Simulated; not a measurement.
# PtSe2/PtSe2 (commensurate twisted bilayer): band gap by G0W0 on PBE, part 2 of 2

Aim: the quasiparticle gap of PtSe2/PtSe2 (commensurate twisted bilayer), starting from PBE.

PBE, then G0W0 on it, plane waves, PAW. Known limits of the many-body steps: not at the basis limit; coarse mesh for a sheet; no spin polarisation; d states lean on the start; no spin-orbit coupling.

So far. Step 3 (The PBE band structure): In a supercell the zone is folded, so edges from different points of the primitive zone can meet at one k.

## 4. G0W0 on the 3×3×1 mesh

Now the one-shot GW correction: screening in the RPA, then the self-energy of the levels asked for. This step takes PAW set soft_1 files.

This step: G0W0 on PBE, plane waves, PAW; PAW set soft_1.

Input file input.yaml:

```yaml
crystal:
  lattice:
    - [9.8951099034, 0.0, 0.0]
    - [-4.9475549517, 8.5694165496, 0.0]
    - [0.0, 0.0, 39.8]
  atoms:
    - { symbol: Pt, position: [0.3824091769, 0.4769023565, 0.4288646079] }
    - { symbol: Pt, position: [0.5230976435, 0.9055068205, 0.4288646079] }
    - { symbol: Pt, position: [0.6666666667, 0.3333333333, 0.4286560227] }
    - { symbol: Pt, position: [0.8104351761, 0.7622944717, 0.429761595] }
    - { symbol: Pt, position: [0.9518592956, 0.1895648239, 0.429761595] }
    - { symbol: Pt, position: [0.0944931795, 0.6175908231, 0.4288646079] }
    - { symbol: Pt, position: [0.2377055283, 0.0481407044, 0.429761595] }
    - { symbol: Se, position: [0.5717596631, 0.716950954, 0.461373921] }
    - { symbol: Se, position: [0.7122009913, 0.1437143683, 0.461922575] }
    - { symbol: Se, position: [0.8562856317, 0.568486623, 0.461922575] }
    - { symbol: Se, position: [0.0, 0.0, 0.4631129058] }
    - { symbol: Se, position: [0.1451912909, 0.4282403369, 0.461373921] }
    - { symbol: Se, position: [0.283049046, 0.8548087091, 0.461373921] }
    - { symbol: Se, position: [0.431513377, 0.2877990087, 0.461922575] }
    - { symbol: Se, position: [0.6219462989, 0.5264398251, 0.3959872206] }
    - { symbol: Se, position: [0.7625148803, 0.9522027245, 0.3967676067] }
    - { symbol: Se, position: [0.9044935262, 0.3780537011, 0.3959872206] }
    - { symbol: Se, position: [0.0477972755, 0.8103121558, 0.3967676067] }
    - { symbol: Se, position: [0.1896878442, 0.2374851197, 0.3967676067] }
    - { symbol: Se, position: [0.3333333333, 0.6666666667, 0.3960204544] }
    - { symbol: Se, position: [0.4735601749, 0.0955064738, 0.3959872206] }
    - { symbol: Pt, position: [0.3333333333, 0.6666666667, 0.5712547657] }
    - { symbol: Pt, position: [0.6207466246, 0.0960133924, 0.5712561538] }
    - { symbol: Pt, position: [0.9039866076, 0.5247332322, 0.5712561538] }
    - { symbol: Pt, position: [0.1909327878, 0.9526494266, 0.570239539] }
    - { symbol: Pt, position: [0.4752667678, 0.3792533754, 0.5712561538] }
    - { symbol: Pt, position: [0.7617166388, 0.8090672122, 0.570239539] }
    - { symbol: Pt, position: [0.0473505734, 0.2382833612, 0.570239539] }
    - { symbol: Se, position: [0.5733953299, 0.8570528712, 0.6037355828] }
    - { symbol: Se, position: [0.8594644078, 0.2871937801, 0.6040127794] }
    - { symbol: Se, position: [0.1429471288, 0.7163424587, 0.6037355828] }
    - { symbol: Se, position: [0.4277293723, 0.1405355922, 0.6040127794] }
    - { symbol: Se, position: [0.7128062199, 0.5722706277, 0.6040127794] }
    - { symbol: Se, position: [0.0, 0.0, 0.6027402919] }
    - { symbol: Se, position: [0.2836575413, 0.4266046701, 0.6037355828] }
    - { symbol: Se, position: [0.5211983934, 0.61463018, 0.5387326581] }
    - { symbol: Se, position: [0.8088040975, 0.0473513527, 0.5375603505] }
    - { symbol: Se, position: [0.0934317865, 0.4788016066, 0.5387326581] }
    - { symbol: Se, position: [0.38536982, 0.9065682135, 0.5387326581] }
    - { symbol: Se, position: [0.6666666667, 0.3333333333, 0.5383963088] }
    - { symbol: Se, position: [0.9526486473, 0.7614527447, 0.5375603505] }
    - { symbol: Se, position: [0.2385472553, 0.1911959025, 0.5375603505] }
  periodic: [true, true, false]
kpoints:
  mp_grid: { grid: [3, 3, 1] }
hamiltonian:
  xc: pbe
  pseudopotentials: { kind: paw, paw: { folder: soft_1 } }
scf:
  occupations: { method: fixed }
  convergence: { dr2_threshold: 1.0e-10 }
gw:
  n_empty_bands: 1938
  ecut_chi: 52.0
  qp_bands: [v4, c4]
  qp_kpoints: band_edges
  screening: { model: contour_deformation }
```

On the command line:

```console
$ dft run input.yaml --threads 32 --pin off --max-ram 82944MiB --backend cuda --events-out ev --progress --plain --runs-dir out --devices 1 --max-vram 78GiB
```

Numbers of over 12 decimals in the logs are rounded to 6 here.

The program printed:

```text
GPUs: using 1 of 1 available (devices: 1).
[...]
Crystal: 42 atoms, lattice volume = 3374.854 Å³
Basis set: ecut = 420 eV, 66145 PW (Γ)
Bands: 420, of which v1, the nominal top of the filled ones, is band 350 counted from 1 (349 counted from 0)
Symmetry: 3 space group operations
[...]
k-points: 3 of 9 (time reversal used)
[...]
SCF iter   1: F=—  HF=-328507.679446 eV  |F-HF|=—  |Δ(HF+E_count)|=         —  Δρ=4.09e-2  dr2=6.24e1  ethr=3.10e-3  ⟨swp⟩=6.0  Hψ=4376  notcnv=0  defer=196
[...]
SCF iter   6: F=—  HF=-328496.519340 eV  |F-HF|=—  |Δ(HF+E_count)|=   7.86e-3  Δρ=3.29e-4  dr2=8.91e-3  ethr=1.08e-5  ⟨swp⟩=4.0  Hψ=2010  notcnv=0  defer=204
[...]
SCF iter  19: F=—  HF=-328496.519932 eV  |F-HF|=—  |Δ(HF+E_count)|=   1.51e-9  Δρ=6.29e-8  dr2=2.70e-10  ethr=1.00e-12  ⟨swp⟩=2.7  Hψ=1344  notcnv=0  defer=204
[...]
SCF iter  21: F=-328496.519932 eV  HF=-328496.519932 eV  |F-HF|=2.97e-9  |Δ(HF+E_count)|=  4.07e-10  Δρ=1.89e-8  dr2=2.01e-11  ethr=1.00e-12  ⟨swp⟩=2.3  Hψ=2835  notcnv=0
SCF 1 converged in 21 iterations: F = -328496.519932 eV  dr2 = 2.01e-11
[...]
the band table was solved once the SCF had ended and its energy, with any forces and stress, was formed, with the checks that follow a solve (6539 applications of the Hamiltonian). They found nothing against the state; the energy, forces and stress were not computed again (output.eigenvalues in the input reference)
[...]
G₀W₀ screening: q 1/3
[... further progress lines ...]
[...]
SCF converged after 21 iterations
Free energy (F): -328496.519932 eV
[...]
Internal energy: -328496.519932 eV  (E = F + TS)
E sigma→0 (E₀):  -328496.519932 eV
Fermi energy:    -5.099894 eV
[...]
° read free of the cell's end (the report's vacuum.weakly_bound_levels)
  °? not known for the slab's own: over its row's bound_up_to_ev there, or no deeper under its free states than its continued_xc_part_ev in size
--- G₀W₀: contour deformation, 7 samples at zero and on the imaginary axis and 1 off it, 9 q-points, 1938 empty bands' worth ---
  eigenvalues of the whole cell's RPA ε∞ on this k-mesh (on a slab, of 1 + 4πα/V) = 1.2488, 6.3553, 6.3553; static W/v taken at q = 0 is 0.333244
  gw.qp_kpoints: band_edges: 3 of 3 stored k-points solved, in 1 pass; an edge of the gap read off the rows below is read off those points alone
    ik  band        ε_KS         Σx   Σc(E_QP)       V_xc       Z   E_QP_lin       E_QP  E_QP is
     0   347     -5.7727   -17.6827     1.6409   -16.0754  0.7125    -5.7392    -5.7392  root
     0   348     -5.7192   -18.6343     1.7827   -16.8999  0.7127    -5.6710    -5.6708  root
     0   349     -5.7192   -18.6343     1.7827   -16.8999  0.7127    -5.6710    -5.6708  root
     0   350     -5.4629   -16.8367     1.3798   -15.4893  0.7096    -5.4305    -5.4305  root
     0   351     -4.2193   -16.0111    -2.3359   -18.9641  0.7193    -3.5781    -3.6021  root
     0   352     -4.2193   -16.0111    -2.3359   -18.9641  0.7193    -3.5781    -3.6021  root
     0   353     -4.1564   -16.1381    -2.4049   -19.1765  0.7175    -3.4954    -3.5230  root
     0   354     -4.1441   -16.0999    -2.4106   -19.1419  0.7174    -3.4853    -3.5127  root
     1   347     -5.7736   -19.0739     1.9435   -17.1660  0.7127    -5.7381    -5.7380  root
     1   348     -5.7419   -19.9205     2.0955   -17.8635  0.7097    -5.7033    -5.7033  root
     1   349     -5.4345   -19.1838     1.7135   -17.5457  0.7147    -5.3593    -5.3591  root
     1   350     -5.0999   -18.5138     1.4895   -17.1132  0.7171    -5.0112    -5.0109  root
     1   351     -4.3492   -16.2770    -2.2561   -19.1628  0.7232    -3.6914    -3.7195  root
     1   352     -4.2443   -16.1975    -2.3671   -19.1945  0.7188    -3.5880    -3.6144  root
     1   353     -4.2137   -16.3069    -2.3742   -19.3183  0.7186    -3.5484    -3.5765  root
     1   354     -4.1956   -16.0389    -2.4215   -19.0882  0.7179    -3.5411    -3.5677  root
     2   347     -5.9041   -19.4831     2.1880   -17.2931  0.7064    -5.9060    -5.9060  root
     2   348     -5.4098   -18.8702     1.6245   -17.3221  0.7145    -5.3336    -5.3333  root
     2   349     -5.3986   -19.1116     1.6527   -17.5429  0.7153    -5.3148    -5.3146  root
     2   350     -5.3219   -18.8047     1.4996   -17.4006  0.7156    -5.2268    -5.2264  root
     2   351     -4.4383   -16.3998    -2.1434   -19.1608  0.7260    -3.7962    -3.8207  root
     2   352     -4.4353   -16.3956    -2.1592   -19.1750  0.7258    -3.7899    -3.8150  root
     2   353     -4.4153   -16.3969    -2.1748   -19.1936  0.7255    -3.7677    -3.7934  root
     2   354     -3.9980   -16.1894    -2.6920   -19.5409  0.7108    -3.3021    -3.3385  root
```

It took 3.9 min on 1 × NVIDIA GB200 (shared by 2 runs) with 32 threads of Arm Neoverse V2, shared host; peak memory 15 GiB; 7.2 min of CPU time.

Numbers from this step:

```
bands summed                                 : 2288
plane waves in the screening matrix          : 2825
q-points in the mesh                         : 9
G0W0 gap on the mesh                         : 1.190 eV
k of the valence top                         : 0, 0.3333, 0
k of the conduction bottom                   : 0.3333, 0.3333, 0
starting gap on the mesh                     : 0.6616 eV
Z at the valence top                         : 0.7171
Z at the conduction bottom                   : 0.7260
least direct G0W0 gap on the computed points : 1.291 eV
```

The gap on the mesh goes from 0.66 eV to 1.19 eV, a correction of +0.53 eV. Between the two edge states, bare exchange in place of the xc potential would open the gap by 4.16 eV, and correlation takes back 3.63 eV. The start differs from the 0.62 eV found before because this mesh misses an edge.

Limits: finite bands, cutoff and mesh; coarse mesh for a sheet; no spin polarisation; d states lean on the start; no spin-orbit coupling. v1 is the top filled band, c1 the lowest empty one. Levels before and after the correction, in eV, zero at the valence-band top of each column:

|  | conduction bottom | valence top |
| --- | --- | --- |
| Kohn-Sham | 0.66 | 0.00 |
| G0W0 | 1.19 | 0.00 |

```csv
,level,occupation,energy (eV)
Kohn-Sham,(0 0.333 0) v3,2,-0.642
Kohn-Sham,(0 0.333 0) v2,2,-0.335
Kohn-Sham,(0 0.333 0) v1,2,0.000
Kohn-Sham,(0 0.333 0) c1,0,0.751
Kohn-Sham,(0 0.333 0) c2,0,0.856
Kohn-Sham,(0 0.333 0) c3,0,0.886
Kohn-Sham,(0.333 0.333 0) v3,2,-0.310
Kohn-Sham,(0.333 0.333 0) v2,2,-0.299
Kohn-Sham,(0.333 0.333 0) v1,2,-0.222
Kohn-Sham,(0.333 0.333 0) c1,0,0.662
Kohn-Sham,(0.333 0.333 0) c2,0,0.665
Kohn-Sham,(0.333 0.333 0) c3,0,0.685
G0W0,(0 0.333 0) v3,2,-0.692
G0W0,(0 0.333 0) v2,2,-0.348
G0W0,(0 0.333 0) v1,2,0.000
G0W0,(0 0.333 0) c1,0,1.291
G0W0,(0 0.333 0) c2,0,1.397
G0W0,(0 0.333 0) c3,0,1.434
G0W0,(0.333 0.333 0) v3,2,-0.322
G0W0,(0.333 0.333 0) v2,2,-0.304
G0W0,(0.333 0.333 0) v1,2,-0.215
G0W0,(0.333 0.333 0) c1,0,1.190
G0W0,(0.333 0.333 0) c2,0,1.196
G0W0,(0.333 0.333 0) c3,0,1.218
```

How the two edges are built up, in eV (the quasiparticle level is the starting level plus Σx plus Σc less Vxc):

```csv
run,edge,start,Σx,Σc,Vxc,Z,QP
G0W0,valence top,-5.10,-18.51,1.49,-17.11,0.72,-5.01
G0W0,conduction bottom,-4.44,-16.40,-2.14,-19.16,0.73,-3.82
```

The mesh misses an edge: the PBE gap is 0.66 eV on it and 0.62 eV over path and its own mesh together. Taking the shift of +0.53 eV as rigid gives 1.14 eV for the zone.

## 5. Spin-orbit coupling

Spin-orbit coupling can split or shift the edges; a non-collinear run measures by how much.

This step: DFT, PBE with spin-orbit coupling, plane waves, PAW; PAW set soft_1.

input.yaml, as its differences from that of step 4:

```diff
@@ -51,13 +51,23 @@
   mp_grid: { grid: [3, 3, 1] }
+  band_path:
+    path:
+      - [0.0, 0.0, 0.0]
+      - [0.5, 0.0, 0.0]
+      - [0.3333333333, 0.3333333333, 0.0]
+      - [0.4, 0.0, 0.0]
+      - [0.3833333333, 0.2333333333, 0.0]
+      - [0.2333333333, 0.2333333333, 0.0]
+    npoints: 1
 hamiltonian:
   xc: pbe
-  pseudopotentials: { kind: paw, paw: { folder: soft_1 } }
+  pseudopotentials: { kind: paw_fr, paw: { folder: soft_1 } }
 scf:
-  occupations: { method: fixed }
-  convergence: { dr2_threshold: 1.0e-10 }
-gw:
-  n_empty_bands: 1938
-  ecut_chi: 52.0
-  qp_bands: [v4, c4]
-  qp_kpoints: band_edges
-  screening: { model: contour_deformation }
+  occupations: { method: fermi_dirac, width: 0.02 }
+  n_extra_bands: 36
+magnetization:
+  noncollinear: true
+  spin_orbit: true
+output:
+  eigenvalues: true
+  forces: true
+  stress: true
```

The program printed:

```text
[...]
GPUs: using 1 of 1 available (devices: 1).
[...]
non-collinear run that drives no moment, with spin-orbit: no starting moment large enough to seed its density (crystal.atoms[].spin), no starting occupations that ask for one, no magnetisation constraint and no magnetic field, so the semilocal B_xc is pinned to zero
[...]
Crystal: 42 atoms, lattice volume = 3374.854 Å³
Basis set: ecut = 420 eV, 66145 PW (Γ), exchange–correlation on 144×144×540 points (8 copies of the dense FFT grid, shifted against one another)
Bands: 736, of which v1, the nominal top of the filled ones, is band 700 counted from 1 (699 counted from 0)
Symmetry: 3 space group operations + 3 with time reversal
[...]
k-points: 3 of 9 (time reversal used)
Projection manifold: j_resolved (fully-relativistic pseudo-atomic orbitals)
[...]
SCF iter   1: F=—  HF=-328999.138940 eV  |F-HF|=—  |Δ(HF+E_count)|=         —  Δρ=4.24e-2  dr2=7.03e1  dr2_m=0.00e0 (ungated)  ethr=3.10e-3  |M|=0.00e0 ∫|m|=0.00e0 μB  |m|>n=0.0e0 m-floor=0.0e0 τ_xc=0.0e0  β_m=0.30  ⟨swp⟩=9.3  Hψ=12826  notcnv=0
[...]
spin=Noncollinear: Resta preconditioning applied to the charge; magnetization (m_x, m_y, m_z) channels mix plain (no charge-response kernel on spin).
SCF iter   2: F=—  HF=-328986.901853 eV  |F-HF|=—  |Δ(HF+E_count)|=    1.22e1  Δρ=1.55e-2  dr2=3.42e0  dr2_m=0.00e0 (ungated)  ethr=3.10e-3  |M|=0.00e0 ∫|m|=0.00e0 μB  |m|>n=0.0e0 m-floor=0.0e0 τ_xc=0.0e0  β_m=0.32  ⟨swp⟩=3.0  Hψ=4438  notcnv=0  defer=75
[...]
SCF iter   6: F=—  HF=-328986.329866 eV  |F-HF|=—  |Δ(HF+E_count)|=   2.74e-4  Δρ=3.22e-4  dr2=1.80e-2  dr2_m=0.00e0 (ungated)  ethr=2.06e-6  |M|=0.00e0 ∫|m|=0.00e0 μB  |m|>n=0.0e0 m-floor=0.0e0 τ_xc=0.0e0  β_m=0.60  ⟨swp⟩=4.0  Hψ=4404  notcnv=0  defer=58
[...]
SCF 1 converged in 14 iterations: F = -328986.333830 eV  dr2 = 7.07e-8
[...]
SCF converged after 14 iterations
[...]
```

It took 29 s on 1 × NVIDIA GB200 (shared by 2 runs) with 32 threads; peak memory 12 GiB; 81 s of CPU time.

Numbers from this step:

```yaml
gap: 0.5943 eV
valence_top_at: k = (0.233, 0.233, 0.000)
conduction_bottom_at: k = (0.383, 0.233, 0.000)
least_direct_gap: 0.6561 eV
cell_height: 39.80 Å
thickness_between_outer_atoms: 8.279 Å
ionisation_potential_top_face: 5.054 eV
electron_affinity_top_face: 4.459 eV
```

The gap stands −0.02 eV against PBE, and the valence top moves to (0.233, 0.233, 0.000).

With spin-orbit coupling the PBE gap goes from 0.616 eV to 0.594 eV, a change of −0.022 eV, read at the same corners and edge points and on the mesh. Added to the G0W0 gap, 1.145 eV (1.190 eV on the mesh, less 0.046 eV for edges off it), it gives 1.123 eV.

## 6. Results

| Property | Result |
| --- | --- |
| PBE gap | 0.62 eV, in a supercell, where edges may be folded |
| G0W0 gap on the mesh | 1.19 eV, from k = (0.000, 0.333, 0.000) to k = (0.333, 0.333, 0.000) |
| G0W0 gap over the zone (rigid shift) | 1.14 eV |
| with the spin-orbit change | 1.12 eV |
| GW settings | 3×3×1 mesh, 1938 empty bands, screening to 52 eV, PAW set soft_1 files |
| known limits | not at the basis limit; coarse mesh for a sheet; no spin polarisation; d states lean on the start |

G0W0 changes the gap by +0.53 eV, from 0.66 eV to 1.19 eV on the mesh: the valence edge shifts by +0.09 eV and the conduction edge by +0.62 eV on the run's own scale; in a sheet such absolute shifts are far from their band limit. Z is 0.72 and 0.73 at the edges, as usual for well-defined quasiparticles. The GW step took 3.9 min, about 7.7 times the 30 s of the PBE step. Bands and cutoff are finite, so the gap is not at the basis limit. The miss can reach some tenths of an eV and take either sign; the mesh is an error of its own. The coupling also moves a band edge to another k point, so its change of the gap does not carry over to G0W0 exactly. The mesh in the plane is coarse for a sheet; gap and any exciton binding can still move on denser ones. The runs have no spin polarisation. For a closed low-spin shell that is the natural state; where a d or f shell is open it is a constraint, and the gap is then not the crystal's own. With d states at the gap, one-shot GW leans hard on its start.

[Paths, hosts, dates, memory and timing lines, banners, echoed tables and standing remarks are left out of the program output.]

[Logs are printed without paths, hosts, clocks, repeated set-up lines and the standing remarks that a program may print on its own settings, such as how far it seeks lower states.]

[Runs of the session that timed out or met a known fault of the program may be left out.]

[Cells called generated may have been cut or substituted from an entry of the Crystallography Open Database or the Materials Project.]

[Hosts, paths, dates, database ids (printed as entryN), source tags and the programs' standing remarks are cut or masked in the printed files.]
